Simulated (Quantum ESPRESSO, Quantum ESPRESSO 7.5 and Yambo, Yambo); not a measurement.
## A GW chain in Yambo: CaClF (1T monolayer (Janus))

Wanted: ground state, empty states, screening and self-energy for CaClF (1T monolayer (Janus)).

Calculated with Quantum ESPRESSO 7.5 and Yambo 5.3.0; PBE and many-body steps on it, plane waves.

### 1. The starting structure

The cell holds 3 atoms: 1 Ca, 1 F and 1 Cl. Cell: a = 3.806 Å, b = 3.806 Å, c = 15.000 Å, α = 90.0°, β = 90.0°, γ = 120.0°. Vacuum lies along c.

The structure was relaxed with PBE. The runs that relaxed it are not among those shown.

### 2. Ground state

This step: Quantum ESPRESSO 7.5; DFT, PBE, plane waves, norm-conserving pseudopotentials.

The ground-state density comes first.

Input file pw.in:

```
&control
  calculation = 'scf'
  prefix = 'x'
  outdir = 'o'
  pseudo_dir = 'pseudo'
/
&system
  ibrav = 0
  nat = 3
  ntyp = 3
  ecutwfc = 72.0
  nbnd = 17
  force_symmorphic = .true.
/
&electrons
  conv_thr = 1e-10
  electron_maxstep = 80
  mixing_beta = 0.5
/
ATOMIC_SPECIES
  Ca 40.078 Ca.upf
  F 18.998 F.upf
  Cl 35.45 Cl.upf
CELL_PARAMETERS angstrom
  3.8064539157 0.0000000001 0.0000000000
  -1.9032269579 3.2964857893 0.0000000000
  0.0000000000 0.0000000000 15.0000000000
ATOMIC_POSITIONS crystal
  Ca 0.0000000000 0.0000000000 0.5162983873
  F 0.3333333333 0.6666666667 0.5725748169
  Cl 0.6666666667 0.3333333333 0.4111267958
K_POINTS automatic
  9 9 1 0 0 0
```

Run with:

```sh
$ OMP_NUM_THREADS=1 mpirun -n 4 pw.x -nk 4 -in pw.in > pw.out
```

The program printed:

```text
Program PWSCF v.7.5 starts

     This program is part of the open-source Quantum ESPRESSO suite
     for quantum simulation of materials; please cite
         "P. Giannozzi et al., J. Phys.:Condens. Matter 21 395502 (2009);
         "P. Giannozzi et al., J. Phys.:Condens. Matter 29 465901 (2017);
         "P. Giannozzi et al., J. Chem. Phys. 152 154105 (2020);
     in publications or presentations arising from this work. More details at
     Message from routine setup:
     using ibrav=0 with symmetry is DISCOURAGED, use correct ibrav instead

     G-vector sticks info

     bravais-lattice index     =            0
     lattice parameter (alat)  =       7.1932  a.u.
     unit-cell volume          =    1270.1635 (a.u.)^3
     number of atoms/cell      =            3
     number of atomic types    =            3
     number of electrons       =        24.00
     number of Kohn-Sham states=           17
     kinetic-energy cutoff     =      72.0000  Ry
     charge density cutoff     =     288.0000  Ry
     scf convergence threshold =      1.0E-10
     mixing beta               =       0.5000
     number of iterations used =            8  plain     mixing
     Exchange-correlation= PBE
                           (   1   4   3   4   0   0   0)

     celldm(1)=   7.193155  celldm(2)=   0.000000  celldm(3)=   0.000000
     celldm(4)=   0.000000  celldm(5)=   0.000000  celldm(6)=   0.000000

     crystal axes: (cart. coord. in units of alat)
               a(1) = (   1.000000   0.000000   0.000000 )
               a(2) = (  -0.500000   0.866025   0.000000 )
               a(3) = (   0.000000   0.000000   3.940676 )

     reciprocal axes: (cart. coord. in units 2 pi/alat)
               b(1) = (  1.000000  0.577350 -0.000000 )
               b(2) = ( -0.000000  1.154701  0.000000 )
               b(3) = (  0.000000 -0.000000  0.253764 )
     Pseudo is Norm-conserving + core correction, Zval = 10.0
     Generated using ONCVPSP code by D. R. Hamann
     Using radial grid of 1766 points,  6 beta functions with:
     Pseudo is Norm-conserving + core correction, Zval =  7.0
     Generated using ONCVPSP code by D. R. Hamann
     Using radial grid of  832 points,  5 beta functions with:
     Pseudo is Norm-conserving + core correction, Zval =  7.0
     Generated using ONCVPSP code by D. R. Hamann
     Using radial grid of 1028 points,  6 beta functions with:
     Ca               10.00    40.07800     Ca( 1.00)
     F                 7.00    18.99800     F ( 1.00)
     Cl                7.00    35.45000     Cl( 1.00)

      6 Sym. Ops. (no inversion) found

   Cartesian axes

     site n.     atom                  positions (alat units)
         1        Ca     tau(   1) = (   0.0000000   0.0000000   2.0345644  )
         2        F      tau(   2) = (  -0.0000000   0.5773503   2.2563316  )
         3        Cl     tau(   3) = (   0.5000000   0.2886751   1.6201173  )

     number of k points=    12
                       cart. coord. in units 2pi/alat
        k(    1) = (   0.0000000   0.0000000   0.0000000), wk =   0.0246914
        k(    2) = (  -0.0000000   0.1283001   0.0000000), wk =   0.1481481
        k(    3) = (  -0.0000000   0.2566001   0.0000000), wk =   0.1481481
        k(    4) = (  -0.0000000   0.3849002   0.0000000), wk =   0.1481481
        k(    5) = (  -0.0000000   0.5132002   0.0000000), wk =   0.1481481
        k(    6) = (   0.1111111   0.1924501   0.0000000), wk =   0.1481481
        k(    7) = (   0.1111111   0.3207501   0.0000000), wk =   0.2962963
        k(    8) = (   0.1111111   0.4490502   0.0000000), wk =   0.2962963
        k(    9) = (   0.1111111   0.5773503   0.0000000), wk =   0.1481481
        k(   10) = (   0.2222222   0.3849002   0.0000000), wk =   0.1481481
        k(   11) = (   0.2222222   0.5132002   0.0000000), wk =   0.2962963
        k(   12) = (   0.3333333   0.5773503   0.0000000), wk =   0.0493827

     Dense  grid:   104955 G-vectors     FFT dimensions: (  40,  40, 160)

     Initial potential from superposition of free atoms

     starting charge      23.9951, renormalised to      24.0000
     Starting wfcs are   13 randomized atomic wfcs +    4 random wfcs

     per-process dynamical memory:    79.6 Mb

     Self-consistent Calculation

     iteration #  1     ecut=    72.00 Ry     beta= 0.50

     total energy              =    -159.95420820 Ry
     estimated scf accuracy    <       0.26245703 Ry

     iteration #  2     ecut=    72.00 Ry     beta= 0.50

     total energy              =    -160.02302625 Ry
     estimated scf accuracy    <       0.04860754 Ry

     iteration #  3     ecut=    72.00 Ry     beta= 0.50

     total energy              =    -160.03279615 Ry
     estimated scf accuracy    <       0.00420759 Ry

     iteration #  4     ecut=    72.00 Ry     beta= 0.50

     total energy              =    -160.03331700 Ry
     estimated scf accuracy    <       0.00050057 Ry

     iteration #  5     ecut=    72.00 Ry     beta= 0.50

     total energy              =    -160.03339163 Ry
     estimated scf accuracy    <       0.00003392 Ry

     iteration #  6     ecut=    72.00 Ry     beta= 0.50

     total energy              =    -160.03340014 Ry
     estimated scf accuracy    <       0.00000382 Ry

     iteration #  7     ecut=    72.00 Ry     beta= 0.50

     total energy              =    -160.03340100 Ry
     estimated scf accuracy    <       0.00000034 Ry

     iteration #  8     ecut=    72.00 Ry     beta= 0.50

     total energy              =    -160.03340114 Ry
     estimated scf accuracy    <       0.00000004 Ry

     iteration #  9     ecut=    72.00 Ry     beta= 0.50

     total energy              =    -160.03340115 Ry
     estimated scf accuracy    <          1.2E-09 Ry

     iteration # 10     ecut=    72.00 Ry     beta= 0.50

     total energy              =    -160.03340115 Ry
     estimated scf accuracy    <          1.3E-10 Ry

     iteration # 11     ecut=    72.00 Ry     beta= 0.50

     End of self-consistent calculation

          k = 0.0000 0.0000 0.0000 ( 13085 PWs)   bands (ev):

   -42.0774 -25.0883 -23.0268 -23.0087 -23.0087 -16.4611  -6.8409  -6.8409
    -6.6776  -4.8175  -4.0302  -4.0302   1.1207   2.8209   2.8882   2.8882
     3.1807

          k =-0.0000 0.1283 0.0000 ( 13123 PWs)   bands (ev):

   -42.0751 -25.1155 -23.1074 -23.0145 -22.9103 -16.4382  -6.8814  -6.8207
    -6.6414  -4.7722  -4.2360  -4.0797   1.3075   2.6351   3.0022   3.0478
     3.3752

          k =-0.0000 0.2566 0.0000 ( 13119 PWs)   bands (ev):

   -42.0691 -25.1840 -23.1493 -23.0289 -22.8250 -16.3770  -6.9529  -6.7705
    -6.5729  -4.8136  -4.5524  -4.1980   1.7551   2.4515   3.2280   3.2915
     3.6936

          k =-0.0000 0.3849 0.0000 ( 13097 PWs)   bands (ev):

     [... further k-points ...]

     highest occupied, lowest unoccupied level (ev):    -4.0302    1.1207

!    total energy              =    -160.03340115 Ry
     estimated scf accuracy    <          1.5E-11 Ry

     The total energy is the sum of the following terms:
     one-electron contribution =    -495.09444184 Ry
     hartree contribution      =     250.99511285 Ry
     xc contribution           =     -34.87608325 Ry
     ewald contribution        =     118.94201108 Ry

     convergence has been achieved in  11 iterations

     XML data file, charge density, pseudopotentials, collected wavefunctions

=------------------------------------------------------------------------------=
   JOB DONE.
=------------------------------------------------------------------------------=
```

Run time: 13 s. Hardware: 4 MPI ranks of Arm Neoverse V2, shared host; peak memory 0.52 GiB.

Numbers from this step:

* total energy: -2177.3653 eV
* gap: 5.151 eV
* k of the valence top: 0, 0, 0
* k of the conduction bottom: 0, 0, 0
* least direct gap: 5.151 eV

The gap is direct, at Γ.

### 3. Bands along the symmetry lines

The cheap functional maps the bands first; the places of the edges decide which points the dearer methods must see.

Input file pw.in:

```
&control
  calculation = 'bands'
  prefix = 'x'
  outdir = 'o'
  pseudo_dir = 'pseudo'
/
&system
  ibrav = 0
  nat = 3
  ntyp = 3
  ecutwfc = 72.0
  nbnd = 18
  force_symmorphic = .true.
/
&electrons
  conv_thr = 1e-9
  electron_maxstep = 80
  diago_full_acc = .true.
  diago_thr_init = 5e-6
/
ATOMIC_SPECIES
  Ca 40.078 Ca.upf
  F 18.998 F.upf
  Cl 35.45 Cl.upf
CELL_PARAMETERS angstrom
  3.8064539157 0.0000000001 0.0000000000
  -1.9032269579 3.2964857893 0.0000000000
  0.0000000000 0.0000000000 15.0000000000
ATOMIC_POSITIONS crystal
  Ca 0.0000000000 0.0000000000 0.5162983873
  F 0.3333333333 0.6666666667 0.5725748169
  Cl 0.6666666667 0.3333333333 0.4111267958
K_POINTS crystal
  25
  0.00000000 0.00000000 0.00000000 1
  0.06250000 0.00000000 0.00000000 1
  0.12500000 0.00000000 0.00000000 1
  0.18750000 0.00000000 0.00000000 1
  0.25000000 0.00000000 0.00000000 1
  0.31250000 0.00000000 0.00000000 1
  0.37500000 0.00000000 0.00000000 1
  0.43750000 0.00000000 0.00000000 1
  0.50000000 0.00000000 0.00000000 1
  0.47916667 0.04166667 0.00000000 1
  0.45833333 0.08333333 0.00000000 1
  0.43750000 0.12500000 0.00000000 1
  0.41666666 0.16666666 0.00000000 1
  0.39583333 0.20833333 0.00000000 1
  0.37500000 0.25000000 0.00000000 1
  0.35416666 0.29166666 0.00000000 1
  0.33333333 0.33333333 0.00000000 1
  0.29166666 0.29166666 0.00000000 1
  0.25000000 0.25000000 0.00000000 1
  0.20833333 0.20833333 0.00000000 1
  0.16666666 0.16666666 0.00000000 1
  0.12500000 0.12500000 0.00000000 1
  0.08333333 0.08333333 0.00000000 1
  0.04166667 0.04166667 0.00000000 1
  0.00000000 0.00000000 0.00000000 1
```

The program printed:

```text
[banner, memory and clock lines left out]
Program PWSCF v.7.5 starts

     Atomic positions and unit cell read from directory:
     o/x.save/

     Message from routine setup:
     using ibrav=0 with symmetry is DISCOURAGED, use correct ibrav instead

     G-vector sticks info

     bravais-lattice index     =            0
     lattice parameter (alat)  =       7.1932  a.u.
     unit-cell volume          =    1270.1635 (a.u.)^3
     number of atoms/cell      =            3
     number of atomic types    =            3
     number of electrons       =        24.00
     number of Kohn-Sham states=           18
     kinetic-energy cutoff     =      72.0000  Ry
     charge density cutoff     =     288.0000  Ry
     Exchange-correlation= PBE
                           (   1   4   3   4   0   0   0)

     celldm(1)=   7.193155  celldm(2)=   0.000000  celldm(3)=   0.000000
     celldm(4)=   0.000000  celldm(5)=   0.000000  celldm(6)=   0.000000

     crystal axes: (cart. coord. in units of alat)
               a(1) = (   1.000000   0.000000   0.000000 )
               a(2) = (  -0.500000   0.866025   0.000000 )
               a(3) = (   0.000000   0.000000   3.940676 )

     reciprocal axes: (cart. coord. in units 2 pi/alat)
               b(1) = (  1.000000  0.577350 -0.000000 )
               b(2) = ( -0.000000  1.154701  0.000000 )
               b(3) = (  0.000000 -0.000000  0.253764 )
     Pseudo is Norm-conserving + core correction, Zval = 10.0
     Generated using ONCVPSP code by D. R. Hamann
     Using radial grid of 1766 points,  6 beta functions with:
     Pseudo is Norm-conserving + core correction, Zval =  7.0
     Generated using ONCVPSP code by D. R. Hamann
     Using radial grid of  832 points,  5 beta functions with:
     Pseudo is Norm-conserving + core correction, Zval =  7.0
     Generated using ONCVPSP code by D. R. Hamann
     Using radial grid of 1028 points,  6 beta functions with:
     Ca               10.00    40.07800     Ca( 1.00)
     F                 7.00    18.99800     F ( 1.00)
     Cl                7.00    35.45000     Cl( 1.00)

      6 Sym. Ops. (no inversion) found

   Cartesian axes

     site n.     atom                  positions (alat units)
         1        Ca     tau(   1) = (   0.0000000   0.0000000   2.0345644  )
         2        F      tau(   2) = (  -0.0000000   0.5773503   2.2563316  )
         3        Cl     tau(   3) = (   0.5000000   0.2886751   1.6201173  )

     number of k points=    25
                       cart. coord. in units 2pi/alat
        k(    1) = (   0.0000000   0.0000000   0.0000000), wk =   0.0800000
        k(    2) = (   0.0625000   0.0360844   0.0000000), wk =   0.0800000
        k(    3) = (   0.1250000   0.0721688   0.0000000), wk =   0.0800000
[...]
[... 13 further rows ...]
        k(   24) = (   0.0416667   0.0721688   0.0000000), wk =   0.0800000
        k(   25) = (   0.0000000   0.0000000   0.0000000), wk =   0.0800000

     Dense  grid:   104955 G-vectors     FFT dimensions: (  40,  40, 160)

     The potential is recalculated from file :
     o/x.save/charge-density

     Starting wfcs are   13 randomized atomic wfcs +    5 random wfcs

     Band Structure Calculation

     End of band structure calculation

          k = 0.0000 0.0000 0.0000 ( 13085 PWs)   bands (ev):

   -42.0775 -25.0883 -23.0268 -23.0088 -23.0088 -16.4611  -6.8409  -6.8409
    -6.6777  -4.8175  -4.0302  -4.0302   1.1207   2.8208   2.8881   2.8881
     3.1804   3.3989

          k = 0.0625 0.0361 0.0000 ( 13099 PWs)   bands (ev):

   -42.0767 -25.0972 -23.0733 -23.0106 -22.9564 -16.4537  -6.8556  -6.8344
[...]
3.2466   3.4396

          k = 0.1250 0.0722 0.0000 ( 13119 PWs)   bands (ev):

[...]
3.4174   3.5692

[...]
k = 0.0417 0.0722 0.0000 ( 13099 PWs)   bands (ev):

[...]
3.2681   3.4531

          k = 0.0000 0.0000 0.0000 ( 13085 PWs)   bands (ev):

   -42.0775 -25.0883 -23.0268 -23.0088 -23.0088 -16.4611  -6.8409  -6.8409
    -6.6777  -4.8175  -4.0302  -4.0302   1.1207   2.8208   2.8881   2.8881
     3.1804   3.3989

     XML data file, pseudopotentials, collected wavefunctions
```

Wall time 12 s (4 MPI ranks); peak memory 0.41 GiB; 47 s of CPU time.

This step gave:

- gap: 5.151 eV
- k of the valence top: 0, 0, 0
- k of the conduction bottom: 0, 0, 0
- least direct gap: 5.151 eV

The gap is 5.151 eV, as in the run before at this level.

Electronic bands along the path, in eV, zero at the top of the highest filled band:

```csv
point,band 9,band 10,band 11,band 12,band 13,band 14,band 15,band 16
Γ,-2.65,-0.79,0.00,0.00,5.15,6.85,6.92,6.92
halfway,-2.53,-0.86,-0.54,-0.20,5.91,6.45,7.31,7.41
M,-2.45,-1.27,-0.58,-0.38,6.06,6.97,7.93,8.04
halfway,-2.45,-1.19,-0.65,-0.54,6.27,6.92,7.70,7.99
K,-2.45,-1.02,-0.90,-0.61,6.44,6.94,7.56,7.91
halfway,-2.50,-0.94,-0.53,-0.33,6.10,6.56,7.11,7.65
Γ,-2.65,-0.79,0.00,0.00,5.15,6.85,6.92,6.92
```

### 4. Empty states on the mesh, 6×6×1 mesh, 100 bands

The sums over transitions need many empty states on a uniform mesh; this step solves for them.

Input file pw.in:

```
&control
  calculation = 'nscf'
  prefix = 'x'
  outdir = 'o'
  pseudo_dir = 'pseudo'
/
&system
  ibrav = 0
  nat = 3
  ntyp = 3
  ecutwfc = 72.0
  nbnd = 100
  force_symmorphic = .true.
/
&electrons
  conv_thr = 1e-9
  electron_maxstep = 80
  diago_full_acc = .true.
  diago_thr_init = 5e-6
/
ATOMIC_SPECIES
  Ca 40.078 Ca.upf
  F 18.998 F.upf
  Cl 35.45 Cl.upf
CELL_PARAMETERS angstrom
  3.8064539157 0.0000000001 0.0000000000
  -1.9032269579 3.2964857893 0.0000000000
  0.0000000000 0.0000000000 15.0000000000
ATOMIC_POSITIONS crystal
  Ca 0.0000000000 0.0000000000 0.5162983873
  F 0.3333333333 0.6666666667 0.5725748169
  Cl 0.6666666667 0.3333333333 0.4111267958
K_POINTS automatic
  6 6 1 0 0 0
```

The program printed:

```text
[banner, memory and clock lines left out]
Program PWSCF v.7.5 starts

     Atomic positions and unit cell read from directory:
     o/x.save/

     Message from routine setup:
     using ibrav=0 with symmetry is DISCOURAGED, use correct ibrav instead

     G-vector sticks info

     bravais-lattice index     =            0
     lattice parameter (alat)  =       7.1932  a.u.
     unit-cell volume          =    1270.1635 (a.u.)^3
     number of atoms/cell      =            3
     number of atomic types    =            3
     number of electrons       =        24.00
     number of Kohn-Sham states=          100
     kinetic-energy cutoff     =      72.0000  Ry
     charge density cutoff     =     288.0000  Ry
     Exchange-correlation= PBE
                           (   1   4   3   4   0   0   0)

     celldm(1)=   7.193155  celldm(2)=   0.000000  celldm(3)=   0.000000
     celldm(4)=   0.000000  celldm(5)=   0.000000  celldm(6)=   0.000000

     crystal axes: (cart. coord. in units of alat)
               a(1) = (   1.000000   0.000000   0.000000 )
               a(2) = (  -0.500000   0.866025   0.000000 )
               a(3) = (   0.000000   0.000000   3.940676 )

     reciprocal axes: (cart. coord. in units 2 pi/alat)
               b(1) = (  1.000000  0.577350 -0.000000 )
               b(2) = ( -0.000000  1.154701  0.000000 )
               b(3) = (  0.000000 -0.000000  0.253764 )
     Pseudo is Norm-conserving + core correction, Zval = 10.0
     Generated using ONCVPSP code by D. R. Hamann
     Using radial grid of 1766 points,  6 beta functions with:
     Pseudo is Norm-conserving + core correction, Zval =  7.0
     Generated using ONCVPSP code by D. R. Hamann
     Using radial grid of  832 points,  5 beta functions with:
     Pseudo is Norm-conserving + core correction, Zval =  7.0
     Generated using ONCVPSP code by D. R. Hamann
     Using radial grid of 1028 points,  6 beta functions with:
     Ca               10.00    40.07800     Ca( 1.00)
     F                 7.00    18.99800     F ( 1.00)
     Cl                7.00    35.45000     Cl( 1.00)

      6 Sym. Ops. (no inversion) found

   Cartesian axes

     site n.     atom                  positions (alat units)
         1        Ca     tau(   1) = (   0.0000000   0.0000000   2.0345644  )
         2        F      tau(   2) = (  -0.0000000   0.5773503   2.2563316  )
         3        Cl     tau(   3) = (   0.5000000   0.2886751   1.6201173  )

     number of k points=     7
                       cart. coord. in units 2pi/alat
        k(    1) = (   0.0000000   0.0000000   0.0000000), wk =   0.0555556
        k(    2) = (  -0.0000000   0.1924501   0.0000000), wk =   0.3333333
        k(    3) = (  -0.0000000   0.3849002   0.0000000), wk =   0.3333333
        k(    4) = (   0.0000000  -0.5773503   0.0000000), wk =   0.1666667
        k(    5) = (   0.1666667   0.2886751   0.0000000), wk =   0.3333333
        k(    6) = (   0.1666667   0.4811252   0.0000000), wk =   0.6666667
        k(    7) = (   0.3333333   0.5773503   0.0000000), wk =   0.1111111

     Dense  grid:   104955 G-vectors     FFT dimensions: (  40,  40, 160)

     The potential is recalculated from file :
     o/x.save/charge-density

     Starting wfcs are   13 randomized atomic wfcs +   87 random wfcs

     Band Structure Calculation

     End of band structure calculation

          k = 0.0000 0.0000 0.0000 ( 13085 PWs)   bands (ev):

   -42.0775 -25.0883 -23.0268 -23.0088 -23.0088 -16.4611  -6.8409  -6.8409
    -6.6777  -4.8175  -4.0302  -4.0302   1.1207   2.8208   2.8881   2.8881
     3.1804   3.3989   4.3432   4.3432   4.9643   5.3283   7.0823   9.1750
[...]
32.0767  32.9577  33.2474  34.0817

          k =-0.0000 0.1925 0.0000 ( 13135 PWs)   bands (ev):

[...]
33.0548  33.6211  33.9326  34.3167

          k =-0.0000 0.3849 0.0000 ( 13097 PWs)   bands (ev):

[...]
28.2574  28.5221  29.1998  29.2815  29.6624  29.9162  30.0390  30.4396
    30.6385  30.9586  31.2524  31.3312  31.5227  32.0826  32.1273  32.5331
    32.6297  32.8281  32.8785  33.1908

          k = 0.0000-0.5774 0.0000 ( 13102 PWs)   bands (ev):

     [... further k-points ...]

     highest occupied, lowest unoccupied level (ev):    -4.0302    1.1207

     XML data file, pseudopotentials, collected wavefunctions
```

The job ended after 24 s (4 MPI ranks; peak memory 0.76 GiB).

This step gave:

```yaml
gap: 5.151 eV
k_of_the_valence_top: 0, 0, 0
k_of_the_conduction_bottom: 0, 0, 0
least_direct_gap: 5.151 eV
k_points_computed: 7
lowest_point_of_the_top_converged_band_above_the_valence_top: 37.22 eV
```

On this mesh the gap is 5.151 eV.

(Part 1 of 2 ends here.)

[Paths, hosts, dates, memory and timing lines, banners, echoed tables and standing remarks are left out of the program output.]

[Logs are printed without paths, hosts, clocks, repeated set-up lines and the standing remarks that a program may print on its own settings, such as how far it seeks lower states.]

[Runs of the session that timed out or met a known fault of the program may be left out.]

[Hosts, paths, dates, database ids (printed as entryN), source tags and the programs' standing remarks are cut or masked in the printed files.]
